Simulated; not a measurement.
# 2H-WSSe bilayer (AA) in a perpendicular field, part 2 of 3

What dipole does a perpendicular field induce in the 2H-WSSe bilayer (AA), and does the gap follow? A positive field points along +c.

Plane-wave DFT, PBE-D3(BJ), built-in PAW (the session's first sound run).

So far. Step 2 (Relaxing the slab): The lattice constant a goes from 3.250 to 3.219 Å.

### 3. Atoms held, field 0

A sawtooth potential applies the field, turning back in the middle of the vacuum. With the dipole correction the typed value is the field outside the slab. The induced dipole is small, so the SCF threshold is tight.

The cell differs from the one that the last finished run ended in (c 44.319 → 28.097 Å).

File input.yaml:

```yaml
crystal:
  lattice:
    - [3.2185527548, 0.0, 0.0]
    - [-1.6092763774, 2.7873484491, 0.0]
    - [0.0, 0.0, 28.0968473508]
  atoms:
    - { symbol: Se, position: [0.3333333333, 0.6666666667, 0.3203206355] }
    - { symbol: W, position: [0.0, 0.0, 0.3815082174] }
    - { symbol: S, position: [0.3333333333, 0.6666666667, 0.4363588531] }
    - { symbol: Se, position: [0.3333333333, 0.6666666667, 0.5635899933] }
    - { symbol: W, position: [0.0, 0.0, 0.6247500255] }
    - { symbol: S, position: [0.3333333333, 0.6666666667, 0.6796793645] }
kpoints:
  mp_grid: { grid: [18, 18, 1] }
  band_path:
    path: [[0, 0, 0], [0.5, 0, 0], [0.33333333, 0.33333333, 0], [0, 0, 0]]
    npoints: 16
hamiltonian:
  xc: pbe
  dispersion: d3bj
scf:
  occupations: { method: fermi_dirac, width: 0.02585 }
  convergence: { dr2_threshold: 1.0e-10 }
efield:
  axis: 3
  dipole_correction: true
  ramp_position: 0.97
  ramp_width: 0.06
  amplitude: 0
output:
  dos: { projected: true, e_range: [-6, 5] }
  bader: true
  write_potential: true
  write_density: true
  volumetric_format: npy
  elf: true
```

Command:

```sh
dft run input.yaml --threads 4 --pin off --max-ram 6144MiB --backend cpu --events-out ev --progress --plain --runs-dir out
```

Numbers of over 12 decimals in the logs are rounded to 6 here.

Log:

```text
[...]
Crystal: 6 atoms, lattice volume = 252.063 Å³
Basis set: ecut = 420 eV, 5001 PW (Γ)
Bands: 44, of which v1, the nominal top of the filled ones, is band 36 counted from 1 (35 counted from 0)
Symmetry: 6 space group operations
[...]
k-points: 37 of 324 (time reversal used)
[...]
SCF iter   1: F=—  HF=-33518.174023 eV  |F-HF|=—  |Δ(HF+E_count)|=         —  Δρ=3.92e-3  dr2=1.36e-1  ethr=1.77e-3  p=-0.089 e·Å  D=-6.37e-2 V/Å  ΔV_dip=1.79 eV  dr2_dipole=2.96e-2  V_vac-E_F(+/−)=5.49/3.71 eV  ⟨swp⟩=9.8  Hψ=7419  notcnv=0  defer=8
efield: sawtooth ramp at fractional position 0.9700 (set: `efield.ramp_position`, or a place that a band, a saddle search or an elastic batch's reference lends), width 0.0600; the density the first Hamiltonian is built on has a dipole p = -0.089 e·Å; the dipole correction subtracts the counter field D = -6.37e-2 V/Å, which shifts the + side's vacuum level by +1.79 eV against the − side's; the planar-averaged density in the ramp window peaks in size at 3.1e-5 e/Å³
[...]
SCF iter   2: F=—  HF=-33518.175526 eV  |F-HF|=—  |Δ(HF+E_count)|=   1.50e-3  Δρ=2.54e-3  dr2=6.39e-2  ethr=1.89e-4  p=-0.048 e·Å  D=-3.43e-2 V/Å  ΔV_dip=0.96 eV  dr2_dipole=2.12e-2  V_vac-E_F(+/−)=5.12/4.16 eV  ⟨swp⟩=3.1  Hψ=2719  notcnv=0  defer=89
[...]
SCF iter  14: F=-33518.172745 eV  HF=-33518.172745 eV  |F-HF|=7.28e-12  |Δ(HF+E_count)|=  2.26e-10  Δρ=9.26e-8  dr2=2.25e-11  ethr=1.00e-12  p=-0.070 e·Å  D=-5.05e-2 V/Å  ΔV_dip=1.42 eV  dr2_dipole=2.07e-12  V_vac-E_F(+/−)=5.24/3.82 eV  ⟨swp⟩=10.3  Hψ=4661  notcnv=0
SCF 1 converged in 14 iterations: F = -33518.172745 eV  dr2 = 2.25e-11
[...]
NSCF: frozen V_eff on 49 k-points
efield: sawtooth ramp at fractional position 0.9700 (kept from the solve that this one continues, or follows in the run), width 0.0600; the density the first Hamiltonian is built on has a dipole p = -0.070 e·Å; the dipole correction subtracts the counter field D = -5.05e-2 V/Å, which shifts the + side's vacuum level by +1.42 eV against the − side's; the planar-averaged density in the ramp window peaks in size at 1.0e-5 e/Å³
[...]
SCF converged after 14 iterations
Free energy (F): -33518.172745 eV
[...]
Internal energy: -33518.172745 eV  (E = F + TS)
E sigma→0 (E₀):  -33518.172745 eV
Fermi energy:    3.298897 eV
Dipole field:    D = -0.050489 V/Å  (p = -0.070331 e·Å, saw-weighted, corrected)
Work function:   Φ+ = 5.2356 eV   Φ− = 3.8170 eV
Levels:          The Fermi level and band energies are counted from a zero that moves with the ramp; work functions are not
[...]
--- Band table (eV; the first three rows and the last of 37) ---
  k-point 0: bands = [... 32 lower, 1.5615, 1.5615, 2.0184, 2.7101, 5.0653, 5.0653, 5.3136, 5.3136, ... 4 higher]
  k-point 1: bands = [... 32 lower, 1.4884, 1.5133, 2.0363, 2.6840, 4.9945, 5.1009, 5.1182, 5.2937, ... 4 higher]
  k-point 2: bands = [... 32 lower, 1.3093, 1.4084, 2.0091, 2.5877, 4.6536, 4.8896, 5.0478, 5.4115, ... 4 higher]
  k-point 36: bands = [... 32 lower, -0.3244, 0.4489, 2.0866, 2.7667, 3.9105, 4.5945, 5.1018, 5.8496, ... 4 higher]
--- Bader charges: 6 sites ---
  site symbol  charge [e]  shift [e]
     0     Se     -0.5294     0.0012
     1      W      1.2282     0.0037
     2      S     -0.7037     0.0024
     3     Se     -0.5247     0.0012
     4      W      1.2281     0.0037
     5      S     -0.6985     0.0024
  estimated error of the sums over rays = 4.6e-4 e
```

Run time: 1.9 min. Hardware: 4 threads of Arm Neoverse N1, shared host; peak memory 0.83 GiB; 4 min of CPU time.

Numbers from this step:

| Property | Result |
| --- | --- |
| gap on the k-mesh | 1.093 eV |
| dipole along the normal | -0.07033 e·Å |
| gap along the path | 1.093 eV |
| smallest direct gap along the path | 1.144 eV |
| step between the vacuum levels | 1.419 eV |
| ionisation energy, upper face | 5.768 eV |
| electron affinity, upper face | 4.674 eV |
| ionisation energy, lower face | 4.349 eV |
| gap, the smaller of path and mesh | 1.093 eV |

Running mean over a fixed 2.8 Å (it still follows the layers) of the planar mean; the ramp of the sawtooth is left out. The electron's electrostatic potential energy less the Fermi level by z:

z (Å), electron's electrostatic potential energy less the Fermi level (eV) and a bar from the least value:
```
        4        3.8 ###########################
        5        3.8 ###########################
        6        3.8 ###########################
        7        2.7 #########################
        8       -0.8 ###################
        9       -5.3 ###########
       10      -10.7 #
       11      -11.5 
       12       -8.4 ######
       13       -2.0 #################
       14        1.1 #######################
       15       -0.9 ###################
       16       -5.8 ##########
       17      -10.2 ##
       18      -10.9 #
       19       -6.4 #########
       20       -0.4 ####################
       21        4.1 ############################
       22        5.2 ##############################
       23        5.2 ##############################
       24        5.2 ##############################
       25        5.2 ##############################
```

The density of states has structure finer than the step of the table below, so its rows give means over 0.2 eV, whole bins alone (the curve runs from -6 to 2.35 eV). Peaks (eV: height): -5.04: 8.88, -4.79: 11.2, -4.57: 8.90, 1.44: 9.30, 2.11: 8.77, 2.22: 8.89, 2.30: 9.37.

Table of density of states by energy, zero at the Fermi level of the run, which the smearing sets inside the gap; means over each step:

```tsv
energy (eV)	density of states (states/eV a cell)
-5.8	4.43
-5.6	3.97
-5.4	5.18
-5.2	1.98
-5.0	3.21
-4.8	7.73
-4.6	5.72
-4.4	4.17
-4.2	3.20
-4.0	4.90
-3.8	6.10
-3.6	4.14
-3.4	5.24
-3.2	5.00
-3.0	5.01
-2.8	4.98
-2.6	5.30
-2.4	5.31
-2.2	4.62
-2.0	4.19
-1.8	5.12
-1.6	2.83
-1.4	3.19
-1.2	4.01
-1.0	2.11
-0.8	1.41
-0.6	0.718
-0.4	0
-0.2	0
0.0	0
0.2	0
0.4	0
0.6	1.08
0.8	2.88
1.0	2.60
1.2	2.10
1.4	7.65
1.6	5.49
1.8	6.40
2.0	6.58
2.2	7.23
```

Projected DOS per atom over height of the atomic layer and energy from the Fermi level. Layers: Se W S Se W S from below.

Ten even steps from '_' (0.00 states/eV) to '@' (2.83 states/eV), each cell a mean:
```
..==..::@@::
..%%::..++..
::@@::..--__
..++________
..--________
____________
____________
____________
________--..
__..__..++::
..==........
..==..==--::
::::..==::--
==--..::..::
==::--..--::
--::--..--::
..::::----==
::----......
----==----==
......::..::
----==......
::..::------
```
Columns: height of the atomic layer (Å) from 9 to 19.1 (not evenly spaced); rows upwards: energy from the Fermi level (eV) from -5.96 to 2.32.

Electronic bands along the path, in eV, zero at the Fermi level of the run, which the smearing sets inside the gap:

```tsv
point	band 33	band 34	band 35	band 36	band 37	band 38	band 39	band 40
Γ	-1.74	-1.74	-1.28	-0.59	1.77	1.77	2.01	2.01
halfway	-2.35	-2.07	-1.92	-1.37	0.81	1.34	1.48	2.02
M	-2.16	-2.10	-1.48	-1.44	1.54	1.82	2.22	2.42
halfway	-3.21	-2.67	-1.57	-0.89	1.22	1.89	2.12	2.38
K	-3.62	-2.85	-1.21	-0.53	0.61	1.30	1.80	2.55
halfway	-2.58	-2.08	-1.77	-1.24	0.56	1.24	1.43	1.80
Γ	-1.74	-1.74	-1.28	-0.59	1.77	1.77	2.01	2.01
```

Valence density in the ca plane at fractional y = 0.667, with atoms of Se and S within 0.2 Å of it. It is the smooth field of the valence electrons, not physical close to the nuclei.

Values in e/Å³, 5 rows by 16 columns, each cell a mean:
```
 0  0  0  0  0  0  0  1  0  0  0  0  0  0  1  0
 0  0  0  0  0  0  0  0  0  0  0  0  0  0  0  0
 0  0  0  0  0  7  2  0  1  1  0  0  8  1  0  1
 0  0  0  0  0 14  3  0  1  1  0  1 16  1  0  1
 0  0  0  0  0  1  1  0  1  1  0  0  1  1  0  1
```
Columns run along c (16.0 Å, from fractional 0.12 to 0.69 of the cell), rows up along a (3.2 Å). Atoms in or near the plane, at fractional coordinates: Se at (0.32, 0.33), S at (0.44, 0.33), Se at (0.56, 0.33), S at (0.68, 0.33).

ELF in the ca plane at fractional y = 0.667, with atoms of Se and S within 0.2 Å of it. It is the smooth field of the valence electrons, not physical close to the nuclei.

Values, 5 rows by 16 columns, each cell a mean:
```
0.00 0.00 0.00 0.01 0.08 0.27 0.23 0.29 0.23 0.18 0.02 0.10 0.29 0.22 0.28 0.24
0.00 0.00 0.00 0.06 0.39 0.59 0.44 0.23 0.51 0.56 0.13 0.37 0.60 0.39 0.24 0.56
0.00 0.00 0.02 0.30 0.82 0.64 0.61 0.29 0.64 0.77 0.36 0.72 0.60 0.58 0.34 0.62
0.00 0.00 0.02 0.36 0.85 0.51 0.56 0.30 0.51 0.69 0.40 0.75 0.44 0.55 0.35 0.44
0.00 0.00 0.01 0.14 0.62 0.73 0.58 0.24 0.68 0.77 0.23 0.56 0.73 0.51 0.27 0.72
```
Columns run along c (16.0 Å, from fractional 0.12 to 0.69 of the cell), rows up along a (3.2 Å). Atoms in or near the plane, at fractional coordinates: Se at (0.32, 0.33), S at (0.44, 0.33), Se at (0.56, 0.33), S at (0.68, 0.33).

Electrostatic potential energy in the ca plane at fractional y = 0.667, with atoms of Se and S within 0.2 Å of it. With pseudopotentials it is smooth inside the atoms' cores, unlike the true potential.

Ten even steps from '0' (-25 eV) to '9' (8 eV), each cell a mean:
```
99999999999999999998887533578899999999888742
99999999999999999998887523578999999999888742
99999999999999999976667655677789999997667765
99999999999999999732225777741137999973223677
99999999999999999535533788600004899853553478
99999999999999998535633788600004899843663378
99999999999999999732325777730026999963332577
99999999999999999875467655676678999987556765
```
Columns run along c (16.0 Å, from fractional 0.07 to 0.64 of the cell; values clipped at the 3rd and 97th percentile), rows up along a (3.2 Å). Atoms in or near the plane, at fractional coordinates: Se at (0.32, 0.33), S at (0.44, 0.33), Se at (0.56, 0.33).

The gap is 1.09 eV, with the valence edge 5.77 eV and the conduction edge 4.67 eV under the upper vacuum level. Spin-orbit coupling, left out in this run, matters for the bands of elements this heavy.

### 4. Single point, field 0.05 V/Å

input.yaml, as its differences from that of step 3:

```diff
@@ -28,6 +28,4 @@
   ramp_width: 0.06
-  amplitude: 0
+  amplitude: 0.05
 output:
-  dos: { projected: true, e_range: [-6, 5] }
-  bader: true
   write_potential: true
@@ -35,2 +33 @@
   volumetric_format: npy
-  elf: true
```

Log:

```text
[...]
Crystal: 6 atoms, lattice volume = 252.063 Å³
Basis set: ecut = 420 eV, 5001 PW (Γ)
Bands: 44, of which v1, the nominal top of the filled ones, is band 36 counted from 1 (35 counted from 0)
Symmetry: 6 space group operations
[...]
k-points: 37 of 324 (time reversal used)
[...]
k-point 0: bands = [... 32 lower, 1.5933, 1.5933, 1.9968, 2.7390, 5.0304, 5.0304, 5.2745, 5.2745, ... 4 higher]
  k-point 1: bands = [... 32 lower, 1.5201, 1.5380, 2.0190, 2.7135, 4.9595, 5.0613, 5.0838, 5.2541, ... 4 higher]
  k-point 2: bands = [... 32 lower, 1.3406, 1.4234, 1.9950, 2.6189, 4.6137, 4.8585, 5.0116, 5.4127, ... 4 higher]
  k-point 36: bands = [... 32 lower, -0.3517, 0.4768, 2.0493, 2.7984, 3.8735, 4.6267, 5.0679, 5.8418, ... 4 higher]
[key lines of the parts left out:]
SCF converged after 15 iterations
Free energy (F): -33518.169898 eV
Fermi energy:    3.296620 eV
Dipole field:    D = -0.031236 V/Å  (p = -0.043511 e·Å, saw-weighted, corrected)
```

Elapsed: 84 s, on 4 threads; peak memory 0.81 GiB.

The dipole is -0.0435 e·Å, 0.0268 e·Å from its value without field, and the gap 1.026 eV.

### 5. Single point, field -0.05 V/Å

input.yaml, as its differences from that of step 4:

```diff
@@ -28,3 +28,3 @@
   ramp_width: 0.06
-  amplitude: 0.05
+  amplitude: -0.05
 output:
```

Log:

```text
[...]
Crystal: 6 atoms, lattice volume = 252.063 Å³
Basis set: ecut = 420 eV, 5001 PW (Γ)
Bands: 44, of which v1, the nominal top of the filled ones, is band 36 counted from 1 (35 counted from 0)
Symmetry: 6 space group operations
[...]
k-points: 37 of 324 (time reversal used)
[...]
k-point 0: bands = [... 32 lower, 1.5294, 1.5294, 2.0391, 2.6823, 5.1001, 5.1001, 5.3527, 5.3527, ... 4 higher]
  k-point 1: bands = [... 32 lower, 1.4564, 1.4873, 2.0536, 2.6555, 5.0292, 5.1404, 5.1525, 5.3334, ... 4 higher]
  k-point 2: bands = [... 32 lower, 1.2777, 1.3915, 2.0243, 2.5571, 4.6930, 4.9199, 5.0841, 5.3851, ... 4 higher]
  k-point 36: bands = [... 32 lower, -0.2971, 0.4216, 2.1239, 2.7348, 3.9474, 4.5619, 5.1351, 5.8211, ... 4 higher]
[key lines of the parts left out:]
SCF converged after 16 iterations
Free energy (F): -33518.176931 eV
Fermi energy:    3.300773 eV
Dipole field:    D = -0.069732 V/Å  (p = -0.097136 e·Å, saw-weighted, corrected)
```

It took 78 s on 4 threads; peak memory 0.81 GiB.

The dipole is -0.0971 e·Å, -0.0268 e·Å from its value without field, and the gap 1.160 eV.

### 6. Atoms held, field 0.1 V/Å

input.yaml, as its differences from that of step 5:

```diff
@@ -28,3 +28,3 @@
   ramp_width: 0.06
-  amplitude: -0.05
+  amplitude: 0.1
 output:
```

Log:

```text
[...]
Crystal: 6 atoms, lattice volume = 252.063 Å³
Basis set: ecut = 420 eV, 5001 PW (Γ)
Bands: 44, of which v1, the nominal top of the filled ones, is band 36 counted from 1 (35 counted from 0)
Symmetry: 6 space group operations
[...]
k-points: 37 of 324 (time reversal used)
[...]
k-point 0: bands = [... 32 lower, 1.6246, 1.6246, 1.9745, 2.7685, 4.9954, 4.9954, 5.2354, 5.2354, ... 4 higher]
  k-point 1: bands = [... 32 lower, 1.5514, 1.5612, 2.0024, 2.7436, 4.9243, 5.0217, 5.0494, 5.2145, ... 4 higher]
  k-point 2: bands = [... 32 lower, 1.3715, 1.4364, 1.9823, 2.6506, 4.5734, 4.8268, 4.9752, 5.3752, ... 4 higher]
  k-point 36: bands = [... 32 lower, -0.3787, 0.5051, 2.0120, 2.8297, 3.8365, 4.6586, 5.0334, 5.8068, ... 4 higher]
[key lines of the parts left out:]
SCF converged after 16 iterations
Free energy (F): -33518.168394 eV
Fermi energy:    3.293970 eV
Dipole field:    D = -0.011966 V/Å  (p = -0.016668 e·Å, saw-weighted, corrected)
```

The job ended after 90 s (4 threads; peak memory 0.82 GiB; 3 min of CPU time).

The dipole is -0.0167 e·Å, 0.0537 e·Å from its value without field, and the gap 0.958 eV.

### 7. Single point, field 0.2 V/Å

input.yaml, as its differences from that of step 6:

```diff
@@ -28,3 +28,3 @@
   ramp_width: 0.06
-  amplitude: 0.1
+  amplitude: 0.2
 output:
```

Log:

```text
[...]
Crystal: 6 atoms, lattice volume = 252.063 Å³
Basis set: ecut = 420 eV, 5001 PW (Γ)
Bands: 44, of which v1, the nominal top of the filled ones, is band 36 counted from 1 (35 counted from 0)
Symmetry: 6 space group operations
[...]
k-points: 37 of 324 (time reversal used)
[...]
k-point 0: bands = [... 32 lower, 1.6862, 1.6862, 1.9291, 2.8289, 4.9255, 4.9255, 5.1574, 5.1574, ... 4 higher]
  k-point 1: bands = [... 32 lower, 1.6010, 1.6127, 1.9736, 2.8050, 4.8531, 4.9423, 4.9806, 5.1354, ... 4 higher]
  k-point 2: bands = [... 32 lower, 1.4322, 1.4544, 1.9634, 2.7144, 4.4917, 4.7623, 4.9025, 5.3002, ... 4 higher]
  k-point 36: bands = [... 32 lower, -0.4077, 0.5623, 1.9374, 2.8911, 3.7627, 4.7211, 4.9634, 5.7355, ... 4 higher]
[key lines of the parts left out:]
SCF converged after 15 iterations
Free energy (F): -33518.169414 eV
Fermi energy:    3.287649 eV
Dipole field:    D = 0.026627 V/Å  (p = 0.037092 e·Å, saw-weighted, corrected)
```

Wall time 87 s (4 threads); peak memory 0.81 GiB.

The dipole is 0.0371 e·Å, 0.107 e·Å from its value without field, and the gap 0.823 eV.

### 8. Single point, field 0.3 V/Å

input.yaml, as its differences from that of step 7:

```diff
@@ -28,4 +28,6 @@
   ramp_width: 0.06
-  amplitude: 0.2
+  amplitude: 0.3
 output:
+  dos: { projected: true, e_range: [-6, 5] }
+  bader: true
   write_potential: true
@@ -33 +35,2 @@
   volumetric_format: npy
+  elf: true
```

Log:

```text
[...]
Crystal: 6 atoms, lattice volume = 252.063 Å³
Basis set: ecut = 420 eV, 5001 PW (Γ)
Bands: 44, of which v1, the nominal top of the filled ones, is band 36 counted from 1 (35 counted from 0)
Symmetry: 6 space group operations
[...]
k-points: 37 of 324 (time reversal used)
[...]
k-point 36: bands = [... 32 lower, -0.3454, 0.6196, 1.8631, 2.9508, 3.6892, 4.7819, 4.8924, 5.6634, ... 4 higher]
--- Bader charges: 6 sites ---
  site symbol  charge [e]  shift [e]
     0     Se     -0.5438     0.0012
     1      W      1.2288     0.0037
     2      S     -0.6941     0.0024
     3     Se     -0.5350     0.0012
     4      W      1.2290     0.0037
     5      S     -0.6849     0.0024
  estimated error of the sums over rays = 4.4e-4 e
[key lines of the parts left out:]
SCF converged after 15 iterations
Free energy (F): -33518.175818 eV
Fermi energy:    3.280091 eV
Dipole field:    D = 0.065330 V/Å  (p = 0.091004 e·Å, saw-weighted, corrected)
```

It took 1.9 min on 4 threads; peak memory 0.82 GiB; 4.4 min of CPU time.

The dipole is 0.0910 e·Å, 0.161 e·Å from its value without field, and the gap 0.688 eV.

### 9. Response, atoms held

This step: plane-wave DFT, PBE-D3(BJ), built-in PAW; response to a field along the normal, atoms held.

The dipoles give the slope, and the difference of two potentials shows where the field is screened.

Numbers from this step:

```
equivalent conductor thickness p/(ε₀AE) : 10.82 Å
distance between the outer atoms        : 10.10 Å
```

Table of dipole of the cell by applied field:

```tsv
applied field (V/Å)	dipole of the cell (e·Å)
-0.050	-0.0971
0.000	-0.0703
0.050	-0.0435
0.100	-0.0167
0.200	0.0371
0.300	0.0910
```

Local field over the applied field, running mean. From the potentials at -0.05 and 0.05 V/Å; running mean over 2.5 Å. Table of local field over applied field by z:

```tsv
z (Å)	local field over applied field
5	0.995
6	0.960
7	0.782
8	0.444
9	0.138
10	0.0454
11	0.0454
12	0.110
13	0.330
14	0.452
15	0.317
16	0.0963
17	0.0412
18	0.0538
19	0.156
20	0.462
21	0.796
22	0.965
23	0.996
```

Electrons, planar mean, per unit field. Induced electron density against z:

z (Å), induced electron density (e/Å³ per V/Å) and a bar from the least value:
```
        5    0.00002 ###############
        6    0.00019 ################
        7    0.00127 ####################
        8    0.00354 ##############################
        9    0.00083 ###################
       10   -0.00082 ############
       11    0.00042 #################
       12   -0.00079 ############
       13   -0.00294 ###
       14    0.00014 ################
       15    0.00276 ###########################
       16    0.00064 ##################
       17   -0.00068 ############
       18    0.00035 #################
       19   -0.00099 ###########
       20   -0.00358 
       21   -0.00117 ##########
       22   -0.00016 ##############
       23   -0.00002 ###############
```

The smaller of the gaps on the path and on the k-mesh, counted as 0 under 0.03 eV. Table of gap by applied field:

```tsv
applied field (V/Å)	gap (eV)
-0.050	1.16
0.000	1.09
0.050	1.03
0.100	0.958
0.200	0.823
0.300	0.688
```

By hand: between -0.05 and 0.05 V/Å the dipole changes by 0.05362 e·Å, a slope of 0.5362 e·Å²/V. A perfect conductor of thickness t has p = ε₀AEt, so t = 180.95 × 0.5362 / 8.971 = 10.82 Å (e/ε₀ = 180.95 V·Å, A in Å²).

The induced dipole is that of a conductor 10.82 Å thick.

(Part 2 of 3 ends here.)

[Logs are printed without paths, hosts, clocks, repeated set-up lines and the standing remarks that a program may print on its own settings, such as how far it seeks lower states.]

[Hosts, paths, dates, database ids (printed as entryN), source tags and the programs' standing remarks are cut or masked in the printed files.]

[Maps of the electrostatic potential energy from the program leave out the sawtooth potential of an applied field or a dipole correction, so their vacuum need not be flat; planar profiles and work functions include it.]

[The density of states shown here was stored with 400 of the rows of the run's finer table, so its peaks can read low, often by over a quarter, or be missed, and its means over a window can be off by a tenth or more.]
